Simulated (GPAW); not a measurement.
# Calculated records

**Si K ELNES/XANES of diamond-type (Si)₁₋ₓ(Ge)ₓ at x = 0.125 from DFT**

The cell holds 16 atoms: 14 Si and 2 Ge. Its edges and angles: a = 7.721 Å, b = 7.721 Å, c = 7.721 Å, α = 60.0°, β = 60.0°, γ = 60.0°. 16-atom diamond-type cell, 2 of 16 Si sites taken by Ge at random, lattice constants typed for the ends and interpolated (Vegard), atoms relaxed.

- method: X-ray absorption from dipole matrix elements to empty bands, plane-wave PAW LDA (and 2 further levels or steps)
- program: GPAW 26.7.0
- settings of one run: absorber element Si, edge K, core hole XCH, cutoff 400 eV, 3×3×3 k-mesh, smearing width 0.04 eV, charge keyword -1 e, hole distance 7.721 Å, k mesh spectrum 4×4×4, empty bands 167, core width tabulated 0.48 eV
- cost: 6 runs, 8.3 min in all on 4 MPI ranks of Intel Xeon Platinum 8488C (Sapphire Rapids), shared host (the runs of this entry)
- absorber and edge: Si K, atom 1 of the ground-state input (counted from 1)
- surroundings: 1 Si at 2.35 Å, 2 Si at 2.35 Å and 1 Ge at 2.38 Å (tetrahedral)
- highest intensity below 16 eV: 3.7 eV above the zero, height 1.78
- photon energy of the zero, with the added terms: 1828.7 eV (raw 1843.6 eV; LDA puts this hole about 8 eV below PBE, itself good to a few eV)

The Si K edge of atom 1, with 1 Si at 2.35 Å, 2 Si at 2.35 Å and 1 Ge at 2.38 Å (tetrahedral), has its highest intensity of the first 16 eV at 3.7 eV above the zero, near 1832 eV in photon energy (LDA puts this hole about 8 eV below PBE, itself good to a few eV), 1.8 times the mean level of the first 20 eV (Gaussian full width 0.9 eV up to 4 eV, rising linearly to 3.5 eV at 25 eV). The mesh is coarse (0.25 Å⁻¹ between points), so small maxima may be mesh ripples.

[Hosts, paths, dates, database ids (printed as entryN), source tags and the programs' standing remarks are cut or masked in the printed files.]

[Lists of maxima count a maximum above −3 eV only where it reaches 4 % of the highest in the window and stands out from its surroundings by 2 % of it (1.5 % where it reaches 55 %); shoulders and weaker maxima are passed over, and of the rest the first, up to two pre-edge ones and the few strongest are named.]
